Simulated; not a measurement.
# 1 ML Co on Mo(110), 2 substrate layers: parallel and opposed starts

A self-consistent run ends on one state, which hangs on the start. Several orders of 1 ML Co on Mo(110), 2 substrate layers are therefore started and their energies compared.

Program: an electronic-structure code. Level of theory: PBE; plane-wave spin-polarised DFT, collinear, PAW, self-consistent single point; PAW set soft_1. Results are calculated unless marked as measured.

### 1. The starting structure

The cell holds 3 atoms: 2 Mo and 1 Co. Its edges and angles: a = 2.725 Å, b = 2.725 Å, c = 18.311 Å, α = 90.0°, β = 90.0°, γ = 109.5°. pseudomorphic film on the measured substrate lattice, hard-sphere layer spacings, unrelaxed, 14 A of vacuum. Vacuum lies along c.

### 2. Run 1 (ferro +)

The density is converged from the given moments; the state reached depends on that start.

All moments start parallel, the simplest order.

input.yaml

```yaml
crystal:
  lattice:
    - [1.573415, -2.225145, 0.0]
    - [1.573415, 2.225145, 0.0]
    - [0.0, 0.0, 18.310842]
  atoms:
    - { symbol: Mo, position: [0.0, 0.0, 0.382287] }
    - { symbol: Mo, position: [0.5, 0.5, 0.503808] }
    - { symbol: Co, position: [0.0, 0.0, 0.617713], spin: 2.0 }
magnetization:
  spin_polarized: true
kpoints:
  mp_grid: { grid: [14, 14, 1] }
hamiltonian:
  xc: pbe
  pseudopotentials: { kind: paw, paw: { folder: soft_1 } }
scf:
  occupations: { method: fermi_dirac, width: 0.1 }
  lower_state_search: "off"
checkpoint:
  write: ground.run
  compress: false
  write_wavefunctions: false
  write_every: 100000
output:
  write_density: true
  write_potential: true
  elf: true
  volumetric_format: npy
```

Command:

```sh
$ dft run input.yaml --threads 4 --pin off --max-ram 8192MiB --backend cpu --events-out ev --progress --plain --runs-dir out
```

Numbers of over 12 decimals in the logs are rounded to 6 here.

What it wrote:

```text
Engine: dft, aarch64-unknown-linux-gnu
Pseudopotentials: kind: paw
Pseudopotential: Mo, paw, valence charge 14, recommended cutoff 420 eV (normal), soft_1/Mo.paw
Pseudopotential: Co, paw, valence charge 17, recommended cutoff 420 eV (normal), soft_1/Co.paw
Functional definition: PBE
  parameter kappa = 0.804
  parameter beta = 0.066725
  exchange = pbe_x(kappa = kappa, mu = beta*pi^2/3)
  correlation = pbe_c(beta = beta)
Crystal: 3 atoms, lattice volume = 128.215 Å³
Basis set: ecut = 420 eV, 2551 PW (Γ)
Bands: 29, of which v1, the nominal top of the filled ones, is band 23 counted from 1 (22 counted from 0)
Symmetry: 4 space group operations
Space group: Cmm2 (ITA 35), of the structure as read, at distance tolerance 5.0e-5 Å
Magnetic group: BNS 35.165 (UNI 263), of the structure as read, at distance tolerance 5.0e-5 Å
k-points: 57 of 196
Non-local potential: Mo, projectors of the file, l = 0: 3, l = 1: 2, l = 2: 2, l = 3: 1
Non-local potential: Co, projectors of the file, l = 0: 3, l = 1: 2, l = 2: 3, l = 3: 1
PAW form: soft (Blöchl's): semilocal exchange-correlation on the pseudo side does not see the compensation charge
PAW one-centre angular grid: Mo, 590 points (default); XC on 64 Gauss nodes
PAW one-centre angular grid: Co, 590 points (default); XC on 64 Gauss nodes
Initial density: superposition of atomic densities (neutral atoms: chi_scale 0, normalization atom)
Starting moments: Σ|m| = 2 μB on 1 of 3 sites
Initial wavefunctions: pseudopotential atomic-orbital guess
Functional: x = pbe(κ = 0.804, μ = 0.219515), c = pbe(β = 0.066725)
SCF iter   1: F=—  HF=-15039.819857 eV  |F-HF|=—  |Δ(HF+E_count)|=         —  Δρ=1.45e-1 (↑4.28e-2 ↓1.45e-1)  dr2=1.12e2  dr2_m=3.95e0  M=0.529 μB ∫|m|=0.577 μB  β_m=0.30  ethr=3.10e-3  ⟨swp⟩=8.0  Hψ=15685  notcnv=0
preconditioner: auto → LDOS  [metal: Δε(μ)=0.006 eV  Ē_g=5.103 eV  σ=0.100 eV  W_gap=0.02  n_scr=12 (ndim 8)  ℏωp=15.0 eV  f_vac=0.551  D(μ)=2.98/eV (n_scr^D=10)]
spin=Collinear: LDOS preconditioning applied to the charge; magnetization (m = ρ↑ − ρ↓) channel mixes plain (no charge-response kernel on spin).
SCF iter   2: F=—  HF=-15036.738514 eV  |F-HF|=—  |Δ(HF+E_count)|=    3.08e0  Δρ=6.49e-2 (↑2.50e-2 ↓6.49e-2)  dr2=4.12e1  dr2_m=7.49e-1  M=0.752 μB ∫|m|=0.865 μB  β_m=0.30  ethr=3.10e-3  ⟨swp⟩=3.8  Hψ=8641  notcnv=0  defer=1
SCF iter   3: F=—  HF=-15035.561405 eV  |F-HF|=—  |Δ(HF+E_count)|=    1.18e0  Δρ=3.54e-2 (↑8.96e-3 ↓3.54e-2)  dr2=2.00e0  dr2_m=3.84e-1  M=1.556 μB ∫|m|=1.702 μB  β_m=1.00  ethr=3.10e-3  ⟨swp⟩=3.1  Hψ=6757  notcnv=0  defer=1
SCF iter   4: F=—  HF=-15035.534973 eV  |F-HF|=—  |Δ(HF+E_count)|=   2.64e-2  Δρ=1.02e-2 (↑6.19e-3 ↓1.02e-2)  dr2=3.94e-1  dr2_m=1.45e-2  M=1.421 μB ∫|m|=1.649 μB  β_m=0.30  ethr=3.10e-3  ⟨swp⟩=2.0  Hψ=4715  notcnv=0
SCF iter   5: F=—  HF=-15035.635324 eV  |F-HF|=—  |Δ(HF+E_count)|=   1.00e-1  Δρ=2.18e-2 (↑4.05e-3 ↓2.18e-2)  dr2=2.23e0  dr2_m=1.22e-1  M=1.717 μB ∫|m|=1.957 μB  β_m=1.00  ethr=8.77e-4  ⟨swp⟩=2.3  Hψ=5233  notcnv=0
SCF iter   6: F=—  HF=-15035.599566 eV  |F-HF|=—  |Δ(HF+E_count)|=   3.58e-2  Δρ=7.71e-3 (↑5.94e-3 ↓7.71e-3)  dr2=7.20e-1  dr2_m=1.32e-3  M=1.729 μB ∫|m|=1.997 μB  β_m=1.00  ethr=8.77e-4  ⟨swp⟩=1.9  Hψ=3910  notcnv=0
SCF iter   7: F=—  HF=-15035.633782 eV  |F-HF|=—  |Δ(HF+E_count)|=   3.42e-2  Δρ=3.11e-3 (↑3.11e-3 ↓1.88e-3)  dr2=9.24e-3  dr2_m=6.57e-3  M=1.666 μB ∫|m|=1.950 μB  β_m=0.30  ethr=8.77e-4  ⟨swp⟩=1.3  Hψ=3554  notcnv=0
Mixer restart at iter 7: flushing history
spin-set hold released at iteration 7 (site moments contracting): the magnetisation degrees of freedom join the quasi-Newton model from the next iteration; the mixer history was flushed
SCF iter   8: F=—  HF=-15035.663792 eV  |F-HF|=—  |Δ(HF+E_count)|=   3.00e-2  Δρ=1.67e-3 (↑1.67e-3 ↓7.37e-4)  dr2=1.30e-2  dr2_m=7.87e-4  M=1.686 μB ∫|m|=1.975 μB  β_m=0.65  ethr=2.05e-5  ⟨swp⟩=2.0  Hψ=6215  notcnv=0
SCF iter   9: F=—  HF=-15035.699347 eV  |F-HF|=—  |Δ(HF+E_count)|=   3.56e-2  Δρ=4.66e-3 (↑7.37e-4 ↓4.66e-3)  dr2=6.04e-2  dr2_m=7.60e-3  M=1.763 μB ∫|m|=2.070 μB  β_m=0.82  ethr=2.05e-5  ⟨swp⟩=2.0  Hψ=6027  notcnv=0
SCF iter  10: F=—  HF=-15035.700036 eV  |F-HF|=—  |Δ(HF+E_count)|=   6.90e-4  Δρ=4.41e-3 (↑5.95e-4 ↓4.41e-3)  dr2=6.99e-2  dr2_m=5.66e-3  M=1.780 μB ∫|m|=2.091 μB  β_m=0.91  ethr=2.05e-5  ⟨swp⟩=1.2  Hψ=3426  notcnv=0
SCF iter  11: F=—  HF=-15035.703906 eV  |F-HF|=—  |Δ(HF+E_count)|=   3.87e-3  Δρ=4.92e-3 (↑2.35e-3 ↓4.92e-3)  dr2=5.40e-2  dr2_m=2.11e-3  M=1.792 μB ∫|m|=2.111 μB  β_m=0.60  ethr=2.05e-5  ⟨swp⟩=2.0  Hψ=5440  notcnv=0
SCF iter  12: F=—  HF=-15035.699414 eV  |F-HF|=—  |Δ(HF+E_count)|=   4.49e-3  Δρ=5.60e-4 (↑5.60e-4 ↓2.10e-4)  dr2=1.08e-3  dr2_m=5.04e-5  M=1.764 μB ∫|m|=2.084 μB  β_m=0.69  ethr=2.05e-5  ⟨swp⟩=2.0  Hψ=5929  notcnv=0
SCF iter  13: F=—  HF=-15035.699522 eV  |F-HF|=—  |Δ(HF+E_count)|=   1.08e-4  Δρ=3.86e-4 (↑2.14e-4 ↓3.86e-4)  dr2=6.34e-4  dr2_m=1.26e-5  M=1.757 μB ∫|m|=2.076 μB  β_m=0.70  ethr=2.39e-6  ⟨swp⟩=2.0  Hψ=4176  notcnv=0
SCF iter  14: F=—  HF=-15035.699528 eV  |F-HF|=—  |Δ(HF+E_count)|=   5.96e-6  Δρ=4.93e-5 (↑2.99e-5 ↓4.93e-5)  dr2=5.42e-6  dr2_m=1.12e-6  M=1.752 μB ∫|m|=2.071 μB  β_m=0.72  ethr=1.41e-6  ⟨swp⟩=1.7  Hψ=3720  notcnv=0
SCF iter  15: F=—  HF=-15035.699541 eV  |F-HF|=—  |Δ(HF+E_count)|=   1.32e-5  Δρ=4.29e-5 (↑1.80e-5 ↓4.29e-5)  dr2=7.08e-6  dr2_m=2.93e-7  M=1.752 μB ∫|m|=2.071 μB  β_m=0.75  ethr=1.20e-8  ⟨swp⟩=3.4  Hψ=6760  notcnv=0
SCF iter  16: F=—  HF=-15035.699541 eV  |F-HF|=—  |Δ(HF+E_count)|=   4.59e-7  Δρ=1.15e-5 (↑4.53e-6 ↓1.15e-5)  dr2=3.23e-7  dr2_m=3.73e-8  M=1.752 μB ∫|m|=2.072 μB  β_m=0.73  ethr=1.20e-8  ⟨swp⟩=1.6  Hψ=3775  notcnv=0
SCF iter  17: F=-15035.699541 eV  HF=-15035.699541 eV  |F-HF|=8.05e-8  |Δ(HF+E_count)|=   4.78e-8  Δρ=5.25e-6 (↑2.39e-6 ↓5.25e-6)  dr2=8.99e-8  dr2_m=6.56e-9  M=1.752 μB ∫|m|=2.072 μB  ethr=2.22e-10  ⟨swp⟩=4.9  Hψ=10202  notcnv=0
SCF 1 converged in 17 iterations: F = -15035.699541 eV  dr2 = 8.99e-8
  greatest PAW one-centre occupation: 1.001 electrons in one spin orbital (limit 2), on the Co atom at site 2 (counted from 0), in its partial waves of l = 1
WARN: The output density's exchange-correlation potential varies sharply where the density is thin. Do not read a vacuum level from v_tot or v_xc, or from such a field of the output density. On a cell that repeats whose density bears no net charge and no dipole along the vacuum's axis use v_es (v_loc + v_h of the components); under efield.dipole_correction with no amplitude use v_es + v_field, which holds any externa [...]
SCF converged after 17 iterations
Magnetization: 1.7521 μB (23.3760 up, 21.6240 down)
Absolute magnetization: 2.0750 μB (∫|ρ↑−ρ↓|, with the PAW one-centre terms)
Spin contamination: 0.2147 ħ² per cell (⟨S²⟩ above its minimum at these occupations)
Per-site moments (μB) at R_I (Å): [(-0.032943, 1.124159), (0.053525, 1.077704), (1.805862, 1.077704)]
Free energy (F): -15035.699541 eV
Harris-Foulkes:  -15035.699541 eV  (|F-HF|=8.05e-8)
Internal energy: -15035.562529 eV  (E = F + TS)
E sigma→0 (E₀):  -15035.631035 eV
Entropy (-TS):   -0.137013 eV (-45.671 meV/atom)
Fermi energy:    3.788924 eV
--- Per-component energies (eV) ---
  E_band       = -1080.870774
  E_kinetic    = 1127.656963
  E_local      = -39138.536181  (includes V_loc(G=0)·N_el)
  E_nonlocal   = 735.037930
  E_hartree    = 18811.901335
  E_xc         = -439.077142
  E_vxc        = -550.448775  (∫ρ·V_xc dr)
  E_paw        = -7997.870886  (= ΣΔE_a)
  E_vpaw       = -878.399426  (= ΣTr[D̂ρ^β])
  E_aug_tail   = 0.000092  (compensation charges beyond the density's cutoff)
  E_ewald      = 11865.325360
  E_smearing   = -0.137013  (= −TS)
  E_closure    = -0.000000  (closes the sum)
  Σ components = -15035.699541   (vs F -15035.699541, Δ=0.00e0)
--- Band table (eV; the first three rows and the last of 114) ---
  k-point 0 ↑: bands = [... 19 lower, 1.9208, 2.1095, 2.1161, 2.5954, 3.6142, 4.0699, 4.8563, 5.1265, ... 2 higher]
  k-point 1 ↑: bands = [... 19 lower, 1.8999, 2.0361, 2.1952, 2.6539, 3.3682, 4.2570, 4.6447, 5.0928, ... 2 higher]
  k-point 2 ↑: bands = [... 19 lower, 1.8486, 1.9555, 2.2894, 2.8244, 3.0094, 4.0435, 4.8774, 5.0611, ... 2 higher]
  k-point 56 ↓: bands = [... 19 lower, 3.7745, 3.9047, 4.5515, 4.9076, 5.7692, 5.8914, 6.0448, 8.0885, ... 2 higher]
```

Run time: 26 s. Hardware: 4 threads of Arm Neoverse V1, shared host; peak memory 0.71 GiB.

Site moment by atom:

```tsv
atom	site moment (μB)
Mo1	-0.03
Mo2	0.05
Co3	1.81
```

The run ends ferromagnetic, with moments up to 1.81 μB.

Spin density in the ca plane at fractional y = 0.000, with atoms of Mo and Co within 0.2 Å of it.

Values in e/Å³, 5 rows by 16 columns, each cell a mean:
```
0.0 0.0 0.0 0.0 0.0 0.0 0.0 0.0 0.0 0.8 0.6 0.0 0.0 0.0 0.0 0.0
0.0 0.0 0.0 0.0 0.0 0.0 0.0 0.0 0.0 0.0 0.0 0.0 0.0 0.0 0.0 0.0
0.0 0.0 0.0 0.0 0.0 0.0 0.0 0.0 0.0 0.0 0.0 0.0 0.0 0.0 0.0 0.0
0.0 0.0 0.0 0.0 0.0 0.0 0.0 0.0 0.0 0.1 0.1 0.0 0.0 0.0 0.0 0.0
0.0 0.0 0.0 0.0 0.0 0.0 0.0 0.0 0.0 1.4 1.1 0.0 0.0 0.0 0.0 0.0
```
Columns run along c (18.3 Å), rows up along a (2.7 Å). Atoms in or near the plane, at fractional coordinates: Mo at (0.38, 0.00), Co at (0.62, 0.00).

Valence density in the ca plane at fractional y = 0.000, with atoms of Mo and Co within 0.2 Å of it. It is the smooth field of the valence electrons, not physical close to the nuclei.

Values in e/Å³, 5 rows by 16 columns, each cell a mean:
```
 0  0  0  0  0  2  4  0  0  6  5  0  0  0  0  0
 0  0  0  0  0  0  1  0  0  0  0  0  0  0  0  0
 0  0  0  0  0  0  0  0  0  0  0  0  0  0  0  0
 0  0  0  0  0  1  2  0  0  1  1  0  0  0  0  0
 0  0  0  0  0  2  5  0  0 11  9  0  0  0  0  0
```
Columns run along c (18.3 Å), rows up along a (2.7 Å). Atoms in or near the plane, at fractional coordinates: Mo at (0.38, 0.00), Co at (0.62, 0.00).

ELF in the ca plane at fractional y = 0.000, with atoms of Mo and Co within 0.2 Å of it. It is the smooth field of the valence electrons, not physical close to the nuclei.

Values, 5 rows by 16 columns, each cell a mean:
```
0.00 0.00 0.00 0.02 0.06 0.41 0.59 0.35 0.32 0.34 0.29 0.06 0.01 0.00 0.00 0.00
0.00 0.00 0.00 0.03 0.15 0.28 0.36 0.35 0.32 0.24 0.21 0.11 0.01 0.00 0.00 0.00
0.00 0.00 0.00 0.03 0.22 0.35 0.30 0.36 0.33 0.30 0.28 0.14 0.02 0.00 0.00 0.00
0.00 0.00 0.00 0.02 0.11 0.30 0.46 0.34 0.31 0.25 0.21 0.09 0.01 0.00 0.00 0.00
0.00 0.00 0.00 0.01 0.05 0.45 0.57 0.36 0.34 0.40 0.34 0.05 0.01 0.00 0.00 0.00
```
Columns run along c (18.3 Å), rows up along a (2.7 Å). Atoms in or near the plane, at fractional coordinates: Mo at (0.38, 0.00), Co at (0.62, 0.00).

### 3. Run 2 (antiferro q=(1/2,1/2,0) +−)

Wavevectors q are in fractions of the reciprocal vectors of the first cell as typed.

Opposed moments come next; the k mesh has the same density, so that energies compare.

This order needs a doubled cell of 6 atoms.

input.yaml, the sections that differ from step 2:

```yaml
crystal:
  lattice:
    - [3.14683, -4.45029, 0.0]
    - [3.14683, 0.0, 0.0]
    - [0.0, 0.0, 18.310842]
  atoms:
    - { symbol: Mo, position: [0.0, 0.0, 0.382287] }
    - { symbol: Mo, position: [0.5, 0.0, 0.382287] }
    - { symbol: Mo, position: [0.0, 0.5, 0.503808] }
    - { symbol: Mo, position: [0.5, 0.5, 0.503808] }
    - { symbol: Co, position: [0.0, 0.0, 0.617713], spin: 2.0 }
    - { symbol: Co, position: [0.5, 0.0, 0.617713], spin: -2.0 }
kpoints:
  mp_grid: { grid: [7, 14, 1] }
# magnetization, hamiltonian, scf, checkpoint: as in step 2
# output: removed
```

What it wrote:

```text
[...]
Crystal: 6 atoms, lattice volume = 256.431 Å³
Basis set: ecut = 420 eV, 5017 PW (Γ)
Bands: 57, of which v1, the nominal top of the filled ones, is band 45 counted from 1 (44 counted from 0)
[... 1 set-up line as in the run before ...]
[...]
k-points: 32 of 98
[...]
Starting moments: Σ|m| = 4 μB on 2 of 6 sites
Starting magnetic order: antiferromagnet; a translation exchanges its spin sublattices: spin-degenerate at every k-point
[...]
SCF iter   1: F=—  HF=-30079.670790 eV  |F-HF|=—  |Δ(HF+E_count)|=         —  Δρ=1.07e-1 (↑1.07e-1 ↓1.07e-1)  dr2=2.20e2  dr2_m=7.98e0  M=0.000 μB ∫|m|=1.041 μB  β_m=0.30  ethr=3.10e-3  ⟨swp⟩=8.3  Hψ=8026  notcnv=0  defer=3
[...]
SCF iter  19: F=-30071.203516 eV  HF=-30071.203515 eV  |F-HF|=1.05e-7  |Δ(HF+E_count)|=   9.04e-8  Δρ=1.90e-6 (↑1.90e-6 ↓1.90e-6)  dr2=1.23e-8  dr2_m=6.01e-9  M=0.000 μB ∫|m|=3.571 μB  ethr=1.11e-10  ⟨swp⟩=1.0  Hψ=4571  notcnv=0
SCF 1 converged in 19 iterations: F = -30071.203516 eV  dr2 = 1.23e-8
[...]
SCF converged after 19 iterations
Magnetization: 0.0000 μB (45.0000 up, 45.0000 down)
Absolute magnetization: 3.5820 μB (∫|ρ↑−ρ↓|, with the PAW one-centre terms)
[...]
Per-site moments (μB) at R_I (Å): [(0.031335, 1.124159), (-0.031335, 1.124159), (0.019645, 1.077704), (-0.019645, 1.077704), (1.555164, 1.077704), (-1.555164, 1.077704)]
Free energy (F): -30071.203516 eV
[...]
Internal energy: -30070.923285 eV  (E = F + TS)
E sigma→0 (E₀):  -30071.063400 eV
Entropy (-TS):   -0.280231 eV (-46.705 meV/atom)
Fermi energy:    3.798476 eV
[...]
```

Run time: 22 s. Hardware: 4 threads; peak memory 0.92 GiB.

Site moment by atom:

```tsv
atom	site moment (μB)
Mo1	0.03
Mo2	-0.03
Mo3	0.02
Mo4	-0.02
Co5	1.56
Co6	-1.56
```

The run ends antiferromagnetic, with moments up to 1.56 μB, 32.6 meV an atom above the first run in free energy.

### 4. Order 3, typed as antiferro q=(0,1/2,0) +−

The density is converged from the given moments; the state reached depends on that start.

The cell is doubled to 6 atoms to hold this order.

This run holds the same structure in another cell (a 5.450 → 2.725 Å, b 3.147 → 5.450 Å, γ 54.7 → 109.5°).

input.yaml, the sections that differ from step 3:

```yaml
crystal:
  lattice:
    - [1.573415, -2.225145, 0.0]
    - [3.14683, 4.45029, 0.0]
    - [0.0, 0.0, 18.310842]
  atoms:
    - { symbol: Mo, position: [0.0, 0.0, 0.382287] }
    - { symbol: Mo, position: [0.0, 0.5, 0.382287] }
    - { symbol: Mo, position: [0.5, 0.25, 0.503808] }
    - { symbol: Mo, position: [0.5, 0.75, 0.503808] }
    - { symbol: Co, position: [0.0, 0.0, 0.617713], spin: 2.0 }
    - { symbol: Co, position: [0.0, 0.5, 0.617713], spin: -2.0 }
kpoints:
  mp_grid: { grid: [14, 7, 1] }
# magnetization, hamiltonian, scf, checkpoint: as in step 3
```

What it wrote:

```text
[...]
Crystal: 6 atoms, lattice volume = 256.431 Å³
Basis set: ecut = 420 eV, 5049 PW (Γ)
Bands: 57, of which v1, the nominal top of the filled ones, is band 45 counted from 1 (44 counted from 0)
Symmetry: 2 space group operations
[...]
k-points: 50 of 98
[...]
Starting moments: Σ|m| = 4 μB on 2 of 6 sites
[...]
Per-site moments (μB) at R_I (Å): [(-0.016900, 1.124159), (0.016900, 1.124159), (-1.1113641813083202e-16, 1.077704), (1.669771566536588e-16, 1.077704), (1.693403, 1.077704), (-1.693403, 1.077704)]
Free energy (F): -30071.282543 eV
[...]
Internal energy: -30071.003002 eV  (E = F + TS)
E sigma→0 (E₀):  -30071.142773 eV
Entropy (-TS):   -0.279540 eV (-46.590 meV/atom)
Fermi energy:    3.804324 eV
[...]
[key lines of the parts left out:]
SCF converged after 19 iterations
Magnetization: 0.0000 μB (45.0000 up, 45.0000 down)
```

Elapsed: 32 s, on 4 threads; peak memory 1.1 GiB.

Site moment by atom:

```tsv
atom	site moment (μB)
Mo1	-0.02
Mo2	0.02
Mo3	0.00
Mo4	0.00
Co5	1.69
Co6	-1.69
```

The run ends antiferromagnetic, with moments up to 1.69 μB, 19.4 meV an atom above the first run in free energy.

### 5. Ranking

Lowest of the starts tried; no proof of the ground state. Ranking, by row:

```tsv
typed order	final state	order kept	energy over the lowest (meV an atom)	energy (meV a magnetic atom)	largest moment (μB)	net moment (μB a cell)	atoms
ferro +	ferromagnetic	yes	0	0	1.806	1.752	3
antiferro q=(0,1/2,0) +-	antiferromagnetic	yes	19.42	58.27	1.693	0	6
antiferro q=(1/2,1/2,0) +-	antiferromagnetic	yes	32.59	97.78	1.555	0	6
```

### 6. Against a Heisenberg model

Couplings from a run on the lowest state (constrained moments), the nearest shells, then any above a tenth of the largest J:

```tsv
pair	distance (Å)	mean J (meV)	range within the shell (meV)
Co–Co	2.73	14.5	0
Co–Co	3.15	-1.56	0
Co–Co	4.45	-0.178	0
Co–Co	5.22	-0.687	0
Co–Co	5.45	-0.767	0
Co–Co	6.29	0.492	0
Co–Co	6.86	0.273	0
Co–Co	7.71	0.419	0
```

With E = −Σ J e·e over ordered pairs, summed pair by pair out to 8.18 Å, the orders cost (meV a magnetic atom):

```tsv
typed order	self-consistent	from the couplings
ferro +	0.0	0.0
antiferro q=(0,1/2,0) +-	58.3	52.2
antiferro q=(1/2,1/2,0) +-	97.8	111.6
```

### 7. Outcome

```json
{
 "lowest state found": "ferromagnetic (typed ferro +)",
 "largest site moment in that state": "1.81 μB",
 "net moment a cell in that state": "1.75 μB",
 "next state": "antiferromagnetic, 58.3 meV a magnetic atom higher"
}
```

Of the runs that finished, the ferromagnetic state from the start «ferro +» lies lowest, with moments up to 1.81 μB, 58 meV a magnetic atom below the next, an antiferromagnetic state. The couplings rank the orders as the self-consistent runs do; the largest miss is 13.8 meV, on an order at 97.8 meV.

**Limits.** Only free energies at a smearing of 0.1 eV are compared; with states at the Fermi level the differences shift at zero width. Only 3 distinct end states were reached, which is no proof of the ground state: further patterns and wavevectors are not in the ranking. The program's own search for lower states was off in the run that this rests on.

[Logs and program files are shortened in this print: banners, set-up blocks, solver, clock and traceback lines can be left out without a mark of their own.]

[Logs are printed without paths, hosts, clocks, repeated set-up lines and the standing remarks that a program may print on its own settings, such as how far it seeks lower states.]

[Hosts, paths, dates, database ids (printed as entryN), source tags and the programs' standing remarks are cut or masked in the printed files.]

[Where a cell is said to come from a database of computed structures, the database is the Materials Project.]
